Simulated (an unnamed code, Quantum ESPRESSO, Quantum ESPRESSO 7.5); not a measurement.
# honeycomb InAs, 1 layer: response to a perpendicular field

Aim: how honeycomb InAs, 1 layer screens a field along its normal, and what the field does to its bands.

Program: Quantum ESPRESSO 7.5. Level of theory: plane-wave DFT, vdW-DF-cx, GBRV ultrasoft pseudopotentials made under PBE (geometry and cross-check by the unnamed code with PAW datasets; geometry under PBE). Results are calculated unless marked as measured.

## Step 1: The structure

The cell holds 2 atoms: 1 As and 1 In. Cell: a = 4.360 Å, b = 4.360 Å, c = 17.660 Å, α = 90.0°, β = 90.0°, γ = 120.0°. It derives from InAs. Vacuum lies along c.

Coordinates:

```cif
data_structure
_symmetry_space_group_name_H-M 'P 1'
_symmetry_Int_Tables_number 1
_cell_length_a 4.3600
_cell_length_b 4.3600
_cell_length_c 17.6600
_cell_angle_alpha 90.000
_cell_angle_beta 90.000
_cell_angle_gamma 120.000
_cell_volume 290.73
loop_
_atom_site_label
_atom_site_type_symbol
_atom_site_fract_x
_atom_site_fract_y
_atom_site_fract_z
_atom_site_occupancy
As1 As 0.66667 0.33333 0.48131 1
In2 In 0.33333 0.66667 0.51869 1
```

This sheet is a model structure: its symmetry is held, and its stability is not tested here.

## Step 2: Geometry from the unnamed code

A relaxation in the unnamed code fixes the structure of this slab for the runs on it.

File input.yaml:

```yaml
crystal:
  lattice:
    - [4.36, 0.0, 0.0]
    - [-2.18, 3.7758707605, 0.0]
    - [0.0, 0.0, 17.66]
  atoms:
    - { symbol: As, position: [0.6666666667, 0.3333333333, 0.4813137033] }
    - { symbol: In, position: [0.3333333333, 0.6666666667, 0.5186862967] }
kpoints:
  mp_grid: { grid: [6, 6, 1] }
hamiltonian:
  xc: pbe
scf:
  occupations: { method: fermi_dirac, width: 0.05 }
  convergence: { dr2_threshold: 1.0e-08 }
efield:
  axis: 3
  dipole_correction: true
  ramp_position: 0.97
  ramp_width: 0.04
relax:
  f_tol: 0.01
  cell: { fix: [c, alpha, beta] }
output:
  write_potential: true
  write_density: true
  volumetric_format: npy
```

Command:

```
> dft run input.yaml --threads 4 --pin off --max-ram 8192MiB --backend cpu --events-out ev --progress --plain --runs-dir out
```

Numbers of over 12 decimals in the logs are rounded to 6 here.

The program printed:

```text
Warning: relax.cell: scf.convergence.dr2_threshold = 1e-8 eV is looser than the 2e-10 eV advised for a relaxation that steers and ends on the stress (1e-10 eV for each atom of the cell: 2). What an SCF threshold leaves in a stress goes as its square root, and in the free energy as the threshold itself, and one threshold admits the most on a small cell: [figures from the program's tests cut] Set scf.convergence.dr2_threshold to 2e-10 eV or tighter. The threshold is an SCF's pass mark: one that does not reach it within its budget of iterations ends unconverged, or closes short of it on a stop that the run arms, and scf.convergence.dr2_threshold's page says what that costs each kind of run
Engine: dft, aarch64-unknown-linux-gnu
Pseudopotentials: kind: paw
Pseudopotential: As, paw, valence charge 15, recommended cutoff 420 eV (normal), As.paw
Pseudopotential: In, paw, valence charge 13, recommended cutoff 420 eV (normal), In.paw
Functional definition: PBE
  parameter kappa = 0.804
  parameter beta = 0.066725
  exchange = pbe_x(kappa = kappa, mu = beta*pi^2/3)
  correlation = pbe_c(beta = beta)
Crystal: 2 atoms, lattice volume = 290.733 Å³
Basis set: ecut = 420 eV, 5717 PW (Γ), exchange–correlation on 60×60×240 points (8 copies of the dense FFT grid, shifted against one another)
Bands: 18, of which v1, the nominal top of the filled ones, is band 14 counted from 1 (13 counted from 0)
Symmetry: 6 space group operations
Space group: P3m1 (ITA 156), of the structure as read, at distance tolerance 6.6e-5 Å
k-points: 7 of 36 (time reversal used)
Non-local potential: As, projectors of the file, l = 0: 2, l = 1: 2, l = 2: 3, l = 3: 1
Non-local potential: In, projectors of the file, l = 0: 2, l = 1: 2, l = 2: 2, l = 3: 2
PAW form: soft (Blöchl's): semilocal exchange-correlation on the pseudo side does not see the compensation charge
PAW one-centre angular grid: As, 590 points (default); XC on 64 Gauss nodes
PAW one-centre angular grid: In, 590 points (default); XC on 64 Gauss nodes
Initial density: superposition of atomic densities (neutral atoms: chi_scale 0, normalization atom), corrected by the library's trained network
Initial wavefunctions: pseudopotential atomic-orbital guess
Functional: x = pbe(κ = 0.804, μ = 0.219515), c = pbe(β = 0.066725)
SCF iter   1: F=—  HF=-10453.649933 eV  |F-HF|=—  |Δ(HF+E_count)|=         —  Δρ=1.60e-3  dr2=1.27e-2  ethr=1.77e-3  p=0.069 e·Å  D=4.32e-2 V/Å  ΔV_dip=-0.76 eV  dr2_dipole=1.93e-5  V_vac-E_F(+/−)=4.14/4.90 eV  ⟨swp⟩=6.9  Hψ=726  notcnv=0
efield: sawtooth ramp at fractional position 0.9700 (set: `efield.ramp_position`, or a place that a band, a saddle search or an elastic batch's reference lends), width 0.0400; the density the first Hamiltonian is built on has a dipole p = 0.069 e·Å; the dipole correction subtracts the counter field D = 4.32e-2 V/Å, which shifts the + side's vacuum level by -0.76 eV against the − side's; the planar-averaged density in the ramp window peaks in size at 1.3e-5 e/Å³
preconditioner: auto → Resta (q_TF=auto, 1.847 Å⁻¹)  ε∞=1.5  [insulator: Δε(μ)=0.758 eV  Ē_g=13.582 eV  σ=0.050 eV  W_gap=1.00  n_scr=40 (ndim 8)  ℏωp=9.2 eV  f_vac=0.735  D(μ)=0.00/eV (n_scr^D=0)  ε∞_Penn≈1.5  vacuum switching on, ρ_ref=1.3e-2 e/Å³]
SCF iter   2: F=—  HF=-10453.652311 eV  |F-HF|=—  |Δ(HF+E_count)|=   2.38e-3  Δρ=7.06e-4  dr2=2.90e-3  ethr=4.54e-5  p=0.070 e·Å  D=4.34e-2 V/Å  ΔV_dip=-0.77 eV  dr2_dipole=4.80e-4  V_vac-E_F(+/−)=4.19/4.96 eV  ⟨swp⟩=2.6  Hψ=239  notcnv=0
SCF iter   3: F=—  HF=-10453.653572 eV  |F-HF|=—  |Δ(HF+E_count)|=   1.26e-3  Δρ=4.29e-4  dr2=2.21e-3  ethr=1.03e-5  p=0.086 e·Å  D=5.37e-2 V/Å  ΔV_dip=-0.95 eV  dr2_dipole=2.73e-4  V_vac-E_F(+/−)=4.10/5.05 eV  ⟨swp⟩=2.0  Hψ=217  notcnv=0
SCF iter   4: F=—  HF=-10453.653719 eV  |F-HF|=—  |Δ(HF+E_count)|=   1.48e-4  Δρ=1.40e-4  dr2=7.46e-5  ethr=7.89e-6  p=0.082 e·Å  D=5.13e-2 V/Å  ΔV_dip=-0.91 eV  dr2_dipole=6.18e-6  V_vac-E_F(+/−)=4.14/5.05 eV  ⟨swp⟩=2.1  Hψ=170  notcnv=0
SCF iter   5: F=—  HF=-10453.653857 eV  |F-HF|=—  |Δ(HF+E_count)|=   1.37e-4  Δρ=3.58e-5  dr2=5.42e-6  ethr=2.66e-7  p=0.084 e·Å  D=5.25e-2 V/Å  ΔV_dip=-0.93 eV  dr2_dipole=1.85e-7  V_vac-E_F(+/−)=4.13/5.06 eV  ⟨swp⟩=2.3  Hψ=179  notcnv=0
SCF iter   6: F=—  HF=-10453.653891 eV  |F-HF|=—  |Δ(HF+E_count)|=   3.46e-5  Δρ=9.05e-6  dr2=2.83e-7  ethr=1.94e-8  p=0.084 e·Å  D=5.25e-2 V/Å  ΔV_dip=-0.93 eV  dr2_dipole=8.22e-9  V_vac-E_F(+/−)=4.13/5.06 eV  ⟨swp⟩=3.0  Hψ=235  notcnv=0
SCF iter   7: F=—  HF=-10453.653892 eV  |F-HF|=—  |Δ(HF+E_count)|=   1.09e-6  Δρ=1.83e-6  dr2=1.17e-8  ethr=1.01e-9  p=0.084 e·Å  D=5.24e-2 V/Å  ΔV_dip=-0.93 eV  dr2_dipole=1.20e-10  V_vac-E_F(+/−)=4.13/5.06 eV  ⟨swp⟩=3.0  Hψ=206  notcnv=0
SCF iter   8: F=-10453.653892 eV  HF=-10453.653892 eV  |F-HF|=2.69e-9  |Δ(HF+E_count)|=   7.36e-8  Δρ=6.94e-7  dr2=1.40e-9  ethr=3.57e-11  p=0.084 e·Å  D=5.24e-2 V/Å  ΔV_dip=-0.93 eV  dr2_dipole=1.82e-11  V_vac-E_F(+/−)=4.13/5.06 eV  ⟨swp⟩=8.4  Hψ=742  notcnv=0
SCF 1 converged in 8 iterations: F = -10453.653892 eV  dr2 = 1.40e-9
  greatest PAW one-centre occupation: 0.999 electrons in one spin orbital (limit 2), on the As atom at site 0 (counted from 0), in its partial waves of l = 2
relax step   1: F+E_penalty+E_count = -10453.65389226 eV  Δ(F+E_penalty+E_count) = +0.000e0 eV  max|allowed force component| = 4.199e-3 eV/Å  Δτ_max = 0.0000 Å  P = +0.001 GPa  Ω = 290.733 Å³  fix = [c, alpha, beta]  reactions: c +0.001 GPa  (8 SCF iters, accepted)
Initial density: handed on by an earlier stage of this run
Initial wavefunctions: pseudopotential atomic-orbital guess (no wavefunctions were taken with the density)
iter 1 solved again at ethr=1.33e-8 eV; its pass at ethr=3.10e-3 eV (dr2=3.71e-6 eV) is discarded
SCF iter   1: F=—  HF=-10453.653899 eV  |F-HF|=—  |Δ(HF+E_count)|=         —  Δρ=6.85e-7  dr2=1.37e-9  ethr=1.33e-8  p=0.084 e·Å  D=5.24e-2 V/Å  ΔV_dip=-0.93 eV  dr2_dipole=2.05e-11  V_vac-E_F(+/−)=4.13/5.06 eV  ⟨swp⟩=5.1  Hψ=1154  notcnv=0
efield: sawtooth ramp at fractional position 0.9700 (set: `efield.ramp_position`, or a place that a band, a saddle search or an elastic batch's reference lends), width 0.0400; the density the first Hamiltonian is built on has a dipole p = 0.084 e·Å; the dipole correction subtracts the counter field D = 5.24e-2 V/Å, which shifts the + side's vacuum level by -0.93 eV against the − side's; the planar-averaged density in the ramp window peaks in size at 8.6e-8 e/Å³
preconditioner: auto → Resta (q_TF=auto, 1.847 Å⁻¹)  ε∞=1.5  [insulator: Δε(μ)=0.799 eV  Ē_g=13.642 eV  σ=0.050 eV  W_gap=1.00  n_scr=40 (ndim 8)  ℏωp=9.2 eV  f_vac=0.734  D(μ)=0.00/eV (n_scr^D=0)  ε∞_Penn≈1.5  vacuum switching on, ρ_ref=1.3e-2 e/Å³]
SCF iter   2: F=-10453.653892 eV  HF=-10453.653892 eV  |F-HF|=4.55e-11  |Δ(HF+E_count)|=   6.40e-6  Δρ=2.05e-7  dr2=2.79e-10  ethr=4.88e-12  p=0.084 e·Å  D=5.24e-2 V/Å  ΔV_dip=-0.93 eV  dr2_dipole=1.82e-11  V_vac-E_F(+/−)=4.13/5.06 eV  ⟨swp⟩=12.0  Hψ=916  notcnv=0
SCF 2 converged in 2 iterations: F = -10453.653892 eV  dr2 = 2.79e-10
relax step   2: F+E_penalty+E_count = -10453.65389226 eV  Δ(F+E_penalty+E_count) = -1.733e-9 eV  max|allowed force component| = 4.199e-3 eV/Å  Δτ_max = 0.0000 Å  P = +0.001 GPa  Ω = 290.733 Å³  fix = [c, alpha, beta]  reactions: c +0.001 GPa  stress off target by 1.41e-3 GPa on what of the cell is left free  SCF on the basis re-selected at this cell (its energy is not comparable with the rows above)  (2 SCF iters)
basis re-selected at this cell: Δ(F+E_penalty+E_count) = -1.733e-9 eV, ΔP = -0.000 GPa vs the last step (what re-selecting the basis moved, of the pressure what is left beyond the Pulay correction that the steps carried, after the strain that the cell walked since its last selection, with what the two solves' SCF thresholds leave and, on support functions, any second-order correction that the steps lacked; it is no m [...]
SCF converged after 2 iterations
Free energy (F): -10453.653892 eV
Harris-Foulkes:  -10453.653892 eV  (|F-HF|=4.55e-11)
Internal energy: -10453.653858 eV  (E = F + TS)
E sigma→0 (E₀):  -10453.653875 eV
Entropy (-TS):   -0.000034 eV (-0.017 meV/atom)
Fermi energy:    -2.251403 eV
Dipole field:    D = 0.052408 V/Å  (p = 0.084203 e·Å, saw-weighted, corrected)
Work function:   Φ+ = 4.1346 eV   Φ− = 5.0601 eV
Levels:          The Fermi level and band energies are counted from a zero that moves with the ramp; work functions are not
--- Per-component energies (eV) ---
  E_band       = -589.625793
  E_kinetic    = 343.863304
  E_local      = -12975.262341  (includes V_loc(G=0)·N_el)
  E_nonlocal   = -303.931211
  E_hartree    = 6296.281784
  E_xc         = -293.284371
  E_vxc        = -176.695814  (∫ρ·V_xc dr)
  E_paw        = -5989.219211  (= ΣΔE_a)
  E_vpaw       = -69.942961  (= ΣTr[D̂ρ^β])
  E_aug_tail   = 0.000035  (compensation charges beyond the density's cutoff)
  E_efield     = 0.002206  (sawtooth field / dipole correction)
  E_vefield    = -0.220143  (∫n·V_field dr)
  E_ewald      = 2467.895947
  E_smearing   = -0.000034  (= −TS)
  E_closure    = -0.000000  (closes the sum)
  Σ components = -10453.653892   (vs F -10453.653892, Δ=0.00e0)
--- Forces (eV/Å), atoms counted from 1 ---
  atom   1  As     0.00000000     0.00000000    -0.00420062
  atom   2  In     0.00000000    -0.00000000     0.00419644
  max |Σ_I F_I| component: 4.17e-6 eV/Å
--- Stress (GPa, compression-positive) ---
        0.001413       0.000000       0.000000
        0.000000       0.001413      -0.000000
       -0.000000      -0.000000       0.001453
  P = ⅓ Tr σ = 0.0014 GPa (0.014 kbar)
--- Band table (eV; the first three rows and the last of 7) ---
  k-point 0: bands = [... 10 lower, -13.0137, -4.9131, -2.6853, -2.6853, -1.8863, 0.5488, 2.1830, 2.2947]
  k-point 1: bands = [... 10 lower, -12.8108, -5.3635, -3.7825, -3.0646, -0.6275, 0.7330, 1.9726, 2.4527]
  k-point 2: bands = [... 10 lower, -12.3085, -6.8697, -3.6517, -3.5131, -0.5857, 0.3682, 2.4719, 3.3377]
  k-point 6: bands = [... 10 lower, -11.7984, -7.6468, -5.1977, -2.6869, -0.8714, 2.4378, 2.9752, 3.5174]
--- Relaxed structure (1 steps of the walk, 1 accepted, 1 SCFs on fresh bases) ---
  F+E_penalty+E_count = -10453.65389226 eV   max|allowed force component| = 4.199e-3 eV/Å   (the final SCF, on the basis selected at the relaxed cell)
  cell:  # Å, volume = 290.7330 Å³
    - [4.360000, 0.0, 0.0]
    - [-2.180000, 3.775871, 0.0]
    - [0.0, 0.0, 17.66]
  atoms:
    - { symbol: As, position: [0.666667, 0.333333, 0.481314] }
    - { symbol: In, position: [0.333333, 0.666667, 0.5186862967] }
```

Run time: 1.8 s. Hardware: 4 threads of Arm Neoverse V2, shared host; peak memory 0.52 GiB.

Little changed from the start: no atom moved by 0.005 Å and no cell edge by 0.1 %.

Read from the output:

```
free energy                                                      : -10453.6539 eV
Fermi energy                                                     : -2.251 eV
gap by band count                                                : 0.7989 eV
symmetry operations                                              : 6
dipole along the normal                                          : 0.08420 e·Å
vacuum level at the upper face over a Fermi level inside the gap : 4.135 eV
vacuum level at the lower face over a Fermi level inside the gap : 5.060 eV
```

(Part 1 of 6 ends here.)

[Logs are printed without paths, hosts, clocks, repeated set-up lines and the standing remarks that a program may print on its own settings, such as how far it seeks lower states.]

[Hosts, paths, dates, database ids (printed as entryN), source tags and the programs' standing remarks are cut or masked in the printed files.]

[Maps of the electrostatic potential energy from the unnamed code leave out the sawtooth potential of an applied field or a dipole correction, so their vacuum need not be flat; planar profiles and work functions include it.]
